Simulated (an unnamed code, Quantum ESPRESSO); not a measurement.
# Al(100) under a row of overlayers, part 3 of 7

Wanted: work-function changes of Al(100) along a row of adsorbates.

Quantum ESPRESSO 7.5; plane-wave DFT, PBEsol, GBRV ultrasoft pseudopotentials; geometry by the unnamed code with PAW datasets.

So far. Step 3 (Self-consistent run, clean face): Inside the slab this potential holds the local part of the pseudopotentials, which can be repulsive at the nuclei; only its value in the vacuum has a meaning of its own. Step 4 (Projected density of states, clean face): The atomic orbitals miss 1.5 % of the occupied states; for empty states the projections can miss much more.

### Step 5. Geometry from the unnamed code, H overlayer

Level of this step: plane-wave DFT, PBE, unnamed-code PAW (unnamed code).

System of this step: Al(100), 5 layers, one monolayer of H on hollow sites. The cell holds 6 atoms: 5 Al and 1 H. Cell: a = 2.864 Å, b = 2.864 Å, c = 27.100 Å, α = 90.0°, β = 90.0°, γ = 90.0°. It derives from Al. Vacuum lies along c.

Input file input.yaml:

```yaml
crystal:
  lattice:
    - [2.8637824638, 0.0, 0.0]
    - [0.0, 2.8637824638, 0.0]
    - [0.0, 0.0, 27.1]
  atoms:
    - { symbol: Al, position: [0.0, 0.0, 0.3062730627] }
    - { symbol: Al, position: [0.5, 0.5, 0.38099631] }
    - { symbol: Al, position: [0.0, 0.0, 0.4557195572] }
    - { symbol: Al, position: [0.5, 0.5, 0.5304428044] }
    - { symbol: Al, position: [0.0, 0.0, 0.6051660517] }
    - { symbol: H, position: [0.5, 0.5, 0.6312585528] }
kpoints:
  mp_grid: { grid: [8, 8, 1] }
hamiltonian:
  xc: pbe
scf:
  occupations: { method: fermi_dirac, width: 0.1 }
  convergence: { dr2_threshold: 1.0e-08 }
efield:
  axis: 3
  dipole_correction: true
  ramp_position: 0.97
  ramp_width: 0.04
relax:
  f_tol: 0.01
  constraints: [{ sites: [0, 1, 2] }]
output:
  write_potential: true
  write_density: true
  volumetric_format: npy
```

Run with:

```bash
$ dft run input.yaml --threads 2 --pin off --max-ram 4096MiB --backend cpu --events-out ev --progress --plain --runs-dir out
```

Numbers of over 12 decimals in the logs are rounded to 6 here.

The program printed:

```text
[...]
Crystal: 6 atoms, lattice volume = 222.254 Å³
Basis set: ecut = 420 eV, 4343 PW (Γ), exchange–correlation on 40×40×384 points (8 copies of the dense FFT grid, shifted against one another)
Bands: 14, of which v1, the nominal top of the filled ones, is band 8 counted from 1 (7 counted from 0)
Symmetry: 8 space group operations
[...]
F+E_penalty+E_count = -2701.95262191 eV   max|allowed force component| = 6.589e-3 eV/Å
  atoms:
    - { symbol: Al, position: [0.0, 0.0, 0.3062730627] }
    - { symbol: Al, position: [0.5, 0.5, 0.380996] }
    - { symbol: Al, position: [0.0, 0.0, 0.455720] }
    - { symbol: Al, position: [0.5, 0.5, 0.529604] }
    - { symbol: Al, position: [0, 0.0, 0.605261] }
    - { symbol: H, position: [0.5, 0.5, 0.632258] }
[key lines of the parts left out:]
SCF converged after 7 iterations
Free energy (F): -2701.952622 eV
Fermi energy:    0.514966 eV
Dipole field:    D = 0.012218 V/Å  (p = 0.015007 e·Å, saw-weighted, corrected)
Work function:   Φ+ = 3.9344 eV   Φ− = 4.2655 eV
```

Elapsed: 11 s, on 2 threads of Arm Neoverse N1, shared host; peak memory 0.37 GiB.

Relaxation path:

```
step  energy less that of the first step (eV)  largest force component (eV/Å)
   1                                   0.0000                          0.1311
   2                                  -0.0004                          0.0834
   3                                  -0.0023                          0.0066
```

Forces are held to the 8 operations that the run works with; a distortion that breaks them can't arise in this run.

The atoms that moved most (Å):

```
atom     dx     dy      dz  length
  H6  0.000  0.000   0.027   0.027
 Al4  0.000  0.000  -0.023   0.023
```

 Held were the atoms numbered 1, 2 and 3; the forces quoted are those on the free ones.

Read from the output:

```
free energy                     : -2701.9526 eV
energy at zero smearing         : -2701.9033 eV
smearing term TS                : 0.09874 eV
Fermi energy                    : 0.5150 eV
work function of the upper face : 3.934 eV
work function of the lower face : 4.266 eV
dipole along the normal         : 0.01501 e·Å
```

### Step 6. SCF with pw.x, H overlayer

Level of this step: plane-wave DFT, PBEsol, GBRV ultrasoft pseudopotentials (Quantum ESPRESSO 7.5).

Input file H.esm.in:

```
&control
  prefix = 'H.esm'
  outdir = './out'
  pseudo_dir = './pseudo'
  calculation = 'scf'
  tprnfor = .true.
/
&system
  ibrav = 0
  nat = 6
  ntyp = 2
  ecutwfc = 40
  ecutrho = 200
  occupations = 'smearing'
  smearing = 'mv'
  degauss = 0.02
  assume_isolated = 'esm'
  esm_bc = 'bc1'
/
&electrons
  conv_thr = 1e-07
  mixing_beta = 0.4
  electron_maxstep = 120
  mixing_mode = 'local-TF'
/
ATOMIC_SPECIES
  Al  26.9815  al_pbesol_v1.uspp.F.UPF
  H   1.0080  h_pbesol_v1.4.uspp.F.UPF
CELL_PARAMETERS angstrom
  2.86378246380000 0.00000000000000 0.00000000000000
  0.00000000000000 2.86378246380000 0.00000000000000
  0.00000000000000 0.00000000000000 27.10000000000000
ATOMIC_POSITIONS crystal
  Al  0.000000000000 0.000000000000 -0.162992670248
  Al  0.500000000000 0.500000000000 -0.088269422948
  Al  0.000000000000 0.000000000000 -0.013546175748
  Al  0.500000000000 0.500000000000 0.060338170827
  Al  0.000000000000 0.000000000000 0.135995626651
  H   0.500000000000 0.500000000000 0.162992670248
K_POINTS automatic
  8 8 1 0 0 0
```

Run with:

```bash
$ OMP_NUM_THREADS=1 mpirun -n 2 pw.x -nk 2 -in H.esm.in > H.esm.out
```

The program printed:

```text
[banner, memory and clock lines left out]
Program PWSCF v.7.5 starts

          URL

     Message from routine setup:
     using ibrav=0 with symmetry is DISCOURAGED, use correct ibrav instead

     G-vector sticks info

     bravais-lattice index     =            0
     lattice parameter (alat)  =       5.4118  a.u.
     unit-cell volume          =    1499.8435 (a.u.)^3
     number of atoms/cell      =            6
     number of atomic types    =            2
     number of electrons       =        16.00
     number of Kohn-Sham states=           12
     kinetic-energy cutoff     =      40.0000  Ry
     charge density cutoff     =     200.0000  Ry
     scf convergence threshold =      1.0E-07
     mixing beta               =       0.4000
     number of iterations used =            8  local-TF  mixing
     Exchange-correlation= SLA  PW   PSX  PSC
                           (   1   4  10   8   0   0   0)

     Effective Screening Medium Method
     Boundary Conditions: Vacuum-Slab-Vacuum
     total charge in unit cell        =   0.0000
     grid points for fit at edges     =        4

     celldm(1)=   5.411765  celldm(2)=   0.000000  celldm(3)=   0.000000
     celldm(4)=   0.000000  celldm(5)=   0.000000  celldm(6)=   0.000000

     crystal axes: (cart. coord. in units of alat)
               a(1) = (   1.000000   0.000000   0.000000 )
               a(2) = (   0.000000   1.000000   0.000000 )
               a(3) = (   0.000000   0.000000   9.463009 )

     reciprocal axes: (cart. coord. in units 2 pi/alat)
               b(1) = (  1.000000  0.000000  0.000000 )
               b(2) = (  0.000000  1.000000  0.000000 )
               b(3) = (  0.000000  0.000000  0.105675 )

     PseudoPot. # 1 for Al read from file:
     ./pseudo/al_pbesol_v1.uspp.F.UPF
     Pseudo is Ultrasoft + core correction, Zval =  3.0
     Generated by new atomic code, or converted to UPF format
     Using radial grid of  893 points,  3 beta functions with:
                l(1) =   0
                l(2) =   1
                l(3) =   2
     Q(r) pseudized with  8 coefficients,  rinner =    0.900   0.900   0.900
                                                       0.900   0.900

     PseudoPot. # 2 for H  read from file:
     ./pseudo/h_pbesol_v1.4.uspp.F.UPF
     Pseudo is Ultrasoft, Zval =  1.0
     Generated by new atomic code, or converted to UPF format
     Using radial grid of  615 points,  2 beta functions with:
                l(1) =   0
                l(2) =   0
     Q(r) pseudized with  8 coefficients,  rinner =    0.700

     atomic species   valence    mass     pseudopotential
     Al                3.00    26.98150     Al( 1.00)
     H                 1.00     1.00800     H ( 1.00)

      8 Sym. Ops. (no inversion) found

   Cartesian axes

     site n.     atom                  positions (alat units)
         1        Al     tau(   1) = (   0.0000000   0.0000000  -1.5424011  )
         2        Al     tau(   2) = (   0.5000000   0.5000000  -0.8352944  )
         3        Al     tau(   3) = (   0.0000000   0.0000000  -0.1281876  )
         4        Al     tau(   4) = (   0.5000000   0.5000000   0.5709807  )
         5        Al     tau(   5) = (   0.0000000   0.0000000   1.2869279  )
         6        H      tau(   6) = (   0.5000000   0.5000000   1.5424011  )

     number of k points=    15  Marzari-Vanderbilt smearing, width (Ry)=  0.0200
                       cart. coord. in units 2pi/alat
        k(    1) = (   0.0000000   0.0000000   0.0000000), wk =   0.0312500
        k(    2) = (   0.0000000   0.1250000   0.0000000), wk =   0.1250000
        k(    3) = (   0.0000000   0.2500000   0.0000000), wk =   0.1250000
        k(    4) = (   0.0000000   0.3750000   0.0000000), wk =   0.1250000
        k(    5) = (   0.0000000  -0.5000000   0.0000000), wk =   0.0625000
        k(    6) = (   0.1250000   0.1250000   0.0000000), wk =   0.1250000
        k(    7) = (   0.1250000   0.2500000   0.0000000), wk =   0.2500000
        k(    8) = (   0.1250000   0.3750000   0.0000000), wk =   0.2500000
        k(    9) = (   0.1250000  -0.5000000   0.0000000), wk =   0.1250000
        k(   10) = (   0.2500000   0.2500000   0.0000000), wk =   0.1250000
        k(   11) = (   0.2500000   0.3750000   0.0000000), wk =   0.2500000
        k(   12) = (   0.2500000  -0.5000000   0.0000000), wk =   0.1250000
        k(   13) = (   0.3750000   0.3750000   0.0000000), wk =   0.1250000
        k(   14) = (   0.3750000  -0.5000000   0.0000000), wk =   0.1250000
        k(   15) = (  -0.5000000  -0.5000000   0.0000000), wk =   0.0312500

     Dense  grid:    71623 G-vectors     FFT dimensions: (  25,  25, 240)

     Smooth grid:    51267 G-vectors     FFT dimensions: (  24,  24, 216)

     Initial potential from superposition of free atoms

     starting charge      15.9882, renormalised to      16.0000

     negative rho (up, down):  2.182E-04 0.000E+00
     Starting wfcs are   21 randomized atomic wfcs

     Self-consistent Calculation

     iteration #  1     ecut=    40.00 Ry     beta= 0.40
     Davidson diagonalization with overlap
     ethr =  1.00E-02,  avg # of iterations =  3.9

     negative rho (up, down):  1.293E-05 0.000E+00

     total energy              =     -34.21728996 Ry
     estimated scf accuracy    <       0.20107503 Ry

     iteration #  2     ecut=    40.00 Ry     beta= 0.40
     Davidson diagonalization with overlap
     ethr =  1.26E-03,  avg # of iterations =  5.5

     negative rho (up, down):  1.166E-07 0.000E+00

     total energy              =     -34.34269290 Ry
     estimated scf accuracy    <       0.17461885 Ry

     iteration #  3     ecut=    40.00 Ry     beta= 0.40
     Davidson diagonalization with overlap
     ethr =  1.09E-03,  avg # of iterations =  1.0

     total energy              =     -34.33568429 Ry
     estimated scf accuracy    <       0.09265578 Ry

     iteration #  4     ecut=    40.00 Ry     beta= 0.40
     Davidson diagonalization with overlap
     ethr =  5.79E-04,  avg # of iterations =  2.5

     negative rho (up, down):  5.445E-05 0.000E+00

     total energy              =     -34.34087768 Ry
     estimated scf accuracy    <       0.02390751 Ry

     iteration #  5     ecut=    40.00 Ry     beta= 0.40
     Davidson diagonalization with overlap
     ethr =  1.49E-04,  avg # of iterations =  7.5

     negative rho (up, down):  1.735E-05 0.000E+00

     total energy              =     -34.35522341 Ry
     estimated scf accuracy    <       0.00780391 Ry

     iteration #  6     ecut=    40.00 Ry     beta= 0.40
[...]
total energy              =     -34.35842845 Ry
     estimated scf accuracy    <       0.00039423 Ry

     iteration # 24     ecut=    40.00 Ry     beta= 0.40
     Davidson diagonalization with overlap
     ethr =  7.39E-07,  avg # of iterations =  4.1

     negative rho (up, down):  5.647E-04 0.000E+00

     total energy              =     -34.35846164 Ry
     estimated scf accuracy    <       0.00002667 Ry

     iteration # 25     ecut=    40.00 Ry     beta= 0.40
     Davidson diagonalization with overlap
     ethr =  1.67E-07,  avg # of iterations =  5.5

     negative rho (up, down):  2.713E-04 0.000E+00

     total energy              =     -34.35841601 Ry
     estimated scf accuracy    <       0.00001402 Ry

     iteration # 26     ecut=    40.00 Ry     beta= 0.40
     Davidson diagonalization with overlap
     ethr =  8.76E-08,  avg # of iterations =  3.2

     negative rho (up, down):  2.633E-04 0.000E+00

     total energy              =     -34.35836666 Ry
     estimated scf accuracy    <       0.00000647 Ry

     iteration # 27     ecut=    40.00 Ry     beta= 0.40
     Davidson diagonalization with overlap
     ethr =  4.04E-08,  avg # of iterations =  6.1

     negative rho (up, down):  2.948E-04 0.000E+00

     total energy              =     -34.35835937 Ry
     estimated scf accuracy    <       0.00000398 Ry

     iteration # 28     ecut=    40.00 Ry     beta= 0.40
     Davidson diagonalization with overlap
     c_bands:  2 eigenvalues not converged
     ethr =  2.49E-08,  avg # of iterations =  5.9

     negative rho (up, down):  2.696E-04 0.000E+00

     total energy              =     -34.35834990 Ry
     estimated scf accuracy    <       0.00000766 Ry

     iteration # 29     ecut=    40.00 Ry     beta= 0.40
     Davidson diagonalization with overlap
     ethr =  2.49E-08,  avg # of iterations =  1.1

     negative rho (up, down):  2.414E-04 0.000E+00

     total energy              =     -34.35834573 Ry
     estimated scf accuracy    <       0.00000122 Ry

     iteration # 30     ecut=    40.00 Ry     beta= 0.40
     Davidson diagonalization with overlap
     ethr =  7.65E-09,  avg # of iterations =  5.9

     negative rho (up, down):  2.315E-04 0.000E+00

     total energy              =     -34.35835148 Ry
     estimated scf accuracy    <       0.00000299 Ry

     iteration # 31     ecut=    40.00 Ry     beta= 0.40
     Davidson diagonalization with overlap
     ethr =  7.65E-09,  avg # of iterations =  1.0

     negative rho (up, down):  2.707E-04 0.000E+00

     total energy              =     -34.35834573 Ry
     estimated scf accuracy    <       0.00000209 Ry

     iteration # 32     ecut=    40.00 Ry     beta= 0.40
     Davidson diagonalization with overlap
     ethr =  7.65E-09,  avg # of iterations =  1.0

     negative rho (up, down):  2.666E-04 0.000E+00

     total energy              =     -34.35834811 Ry
     estimated scf accuracy    <       0.00000050 Ry

     iteration # 33     ecut=    40.00 Ry     beta= 0.40
     Davidson diagonalization with overlap
     ethr =  3.14E-09,  avg # of iterations =  2.8

     negative rho (up, down):  2.663E-04 0.000E+00

     total energy              =     -34.35834748 Ry
     estimated scf accuracy    <       0.00000014 Ry

     iteration # 34     ecut=    40.00 Ry     beta= 0.40
     Davidson diagonalization with overlap
     ethr =  9.00E-10,  avg # of iterations =  6.3

     negative rho (up, down):  2.585E-04 0.000E+00

     total energy              =     -34.35834862 Ry
     estimated scf accuracy    <       0.00000011 Ry

     iteration # 35     ecut=    40.00 Ry     beta= 0.40
     Davidson diagonalization with overlap
     ethr =  6.86E-10,  avg # of iterations =  1.3

     negative rho (up, down):  2.847E-04 0.000E+00

     End of self-consistent calculation

          k = 0.0000 0.0000 0.0000 (  6479 PWs)   bands (ev):

   -15.0836 -14.3826 -13.1247 -11.2363  -8.9218  -6.7110  -3.4276  -1.3279
    -0.4071   0.1943   0.3858   1.6235

          k = 0.0000 0.1250 0.0000 (  6455 PWs)   bands (ev):

   -14.8035 -14.1048 -12.8497 -10.9650  -8.6564  -6.4494  -3.1736  -1.8429
    -1.3036  -0.8936  -0.2069   0.0388

          k = 0.0000 0.2500 0.0000 (  6429 PWs)   bands (ev):

   -13.9675 -13.2767 -12.0309 -10.1602  -7.8792  -5.6838  -5.1829  -4.4744
    -3.2815  -2.3611  -1.5234  -0.1709

          k = 0.0000 0.3750 0.0000 (  6409 PWs)   bands (ev):

   -12.5927 -11.9226 -10.7054  -8.9311  -8.0951  -7.3862  -6.5720  -6.0656
    -4.3730  -4.2927  -2.1148  -1.0468

          k = 0.0000-0.5000 0.0000 (  6386 PWs)   bands (ev):

   -10.9997 -10.5314 -10.2054  -9.7269  -8.9286  -8.3040  -7.0207  -6.5938
    -4.7113  -4.3626  -2.5558  -2.2322

          k = 0.1250 0.1250 0.0000 (  6443 PWs)   bands (ev):

   -14.5240 -13.8276 -12.5752 -10.6943  -8.3916  -6.1881  -2.9136  -2.1090
    -1.3153  -1.0816  -0.7251  -0.0579

          k = 0.1250 0.2500 0.0000 (  6443 PWs)   bands (ev):

   -13.6897 -13.0013 -11.7584  -9.8916  -7.6169  -5.4237  -4.9496  -4.2354
    -3.0525  -2.1230  -1.3687  -0.4867

          k = 0.1250 0.3750 0.0000 (  6409 PWs)   bands (ev):

   -12.3184 -11.6509 -10.4369  -8.6678  -7.8312  -7.1210  -6.3182  -5.8021
    -4.1249  -4.0316  -1.8854  -0.8152

          k = 0.1250-0.5000 0.0000 (  6384 PWs)   bands (ev):

   -10.7374 -10.2593  -9.9383  -9.4567  -8.6645  -8.0305  -6.7645  -6.3266
    -4.4663  -4.0997  -2.2950  -1.9864

          k = 0.2500 0.2500 0.0000 (  6428 PWs)   bands (ev):

   -12.8609 -12.1809 -10.9479  -9.0960  -6.8499  -4.7159  -4.6624  -3.9193
    -3.4318  -2.9157  -2.6526  -1.7119

          k = 0.2500 0.3750 0.0000 (  6392 PWs)   bands (ev):

   -11.5009 -10.8423  -9.6398  -7.8887  -7.0604  -6.3458  -5.5962  -5.0282
    -3.4524  -3.2577  -2.5915  -2.0056

          k = 0.2500-0.5000 0.0000 (  6338 PWs)   bands (ev):

    -9.9614  -9.4491  -9.1449  -8.6516  -7.8838  -7.2206  -6.0212  -5.5322
    -3.7874  -3.3209  -1.5173  -1.3558

          k = 0.3750 0.3750 0.0000 (  6394 PWs)   bands (ev):

   -10.1661  -9.5294  -8.3616  -6.6860  -6.2822  -5.4841  -5.2039  -4.5733
    -4.2134  -3.8565  -3.3000  -2.4094

          k = 0.3750-0.5000 0.0000 (  6362 PWs)   bands (ev):

    -8.7311  -8.1319  -7.8736  -7.3409  -6.6722  -5.9280  -5.0729  -4.2528
    -3.7013  -3.6365  -3.2252  -2.8637

          k =-0.5000-0.5000 0.0000 (  6344 PWs)   bands (ev):

    -7.6295  -6.8047  -6.8047  -6.0060  -6.0060  -5.4708  -5.2845  -4.7344
    -4.7342  -4.7342  -3.9144  -3.0001

     the Fermi energy is    -4.1479 ev

!    total energy              =     -34.35834056 Ry
     estimated scf accuracy    <       0.00000006 Ry
     smearing contrib. (-TS)   =      -0.00156093 Ry
     internal energy E=F+TS    =     -34.35677963 Ry

     The total energy is F=E-TS. E is the sum of the following terms:
     one-electron contribution =     748.42621207 Ry
     hartree contribution      =    -373.26992558 Ry
     xc contribution           =     -21.72326873 Ry
     ewald contribution        =    -387.78979739 Ry

     convergence has been achieved in  35 iterations

     negative rho (up, down):  2.847E-04 0.000E+00

     Forces acting on atoms (cartesian axes, Ry/au):

     atom    1 type  1   force =     0.00000000    0.00000000    0.00127071
     atom    2 type  1   force =     0.00000000    0.00000000    0.00557483
     atom    3 type  1   force =     0.00000000    0.00000000   -0.00316345
     atom    4 type  1   force =     0.00000000    0.00000000   -0.00062215
     atom    5 type  1   force =     0.00000000    0.00000000   -0.00147207
     atom    6 type  2   force =     0.00000000    0.00000000   -0.00153932

     Total force =     0.006901     Total SCF correction =     0.000290

     XML data file, charge density, pseudopotentials, collected wavefunctions

Note: The following floating-point exceptions are signalling: IEEE_DIVIDE_BY_ZERO IEEE_UNDERFLOW_FLAG
Note: The following floating-point exceptions are signalling: IEEE_DIVIDE_BY_ZERO IEEE_UNDERFLOW_FLAG
```

Read from the output:

* free energy: -467.4690 eV
* Fermi energy: -4.148 eV
* vacuum line at the lower end of the cell, over the Fermi level: 4.306 eV
* vacuum line at the upper end of the cell, over the Fermi level: 3.990 eV

The potential energy, planar mean oscillates, so the rows of the table below give means over windows of 2.03 Å about each position, cut where the curve ends. Its maxima inside the range that stand out by 2 % of the span (Å: eV): -3.4: -1.93, -1.4: -1.87, 0.7: -2.10, 2.7: -1.73. Its minima: -4.4: -11.5, -2.4: -11.5, -0.3: -11.5, 1.6: -11.6, 3.7: -12.0.

Electrostatic potential energy of an electron; zero at the Fermi level. Potential energy, planar mean against z; means over each step:

```
 z (Å)  potential energy, planar mean (eV)
-12.54                                4.31
-10.51                                4.31
 -8.48                                4.30
 -6.45                                3.58
 -4.42                               -6.16
 -2.39                               -6.54
 -0.36                               -6.56
  1.67                               -6.56
  3.70                               -7.11
  5.73                                3.11
  7.76                                3.99
  9.79                                3.99
 11.82                                3.99
```

The covered face stands at 3.99 eV against 4.24 eV when clean.

Inside the slab this potential holds the local part of the pseudopotentials, which can be repulsive at the nuclei; only its value in the vacuum has a meaning of its own.

(Part 3 of 7 ends here.)

[Logs are printed without paths, hosts, clocks, repeated set-up lines and the standing remarks that a program may print on its own settings, such as how far it seeks lower states.]

[Hosts, paths, dates, database ids (printed as entryN), source tags and the programs' standing remarks are cut or masked in the printed files.]

[Maps of the electrostatic potential energy from the unnamed code leave out the sawtooth potential of an applied field or a dipole correction, so their vacuum need not be flat; planar profiles and work functions include it.]
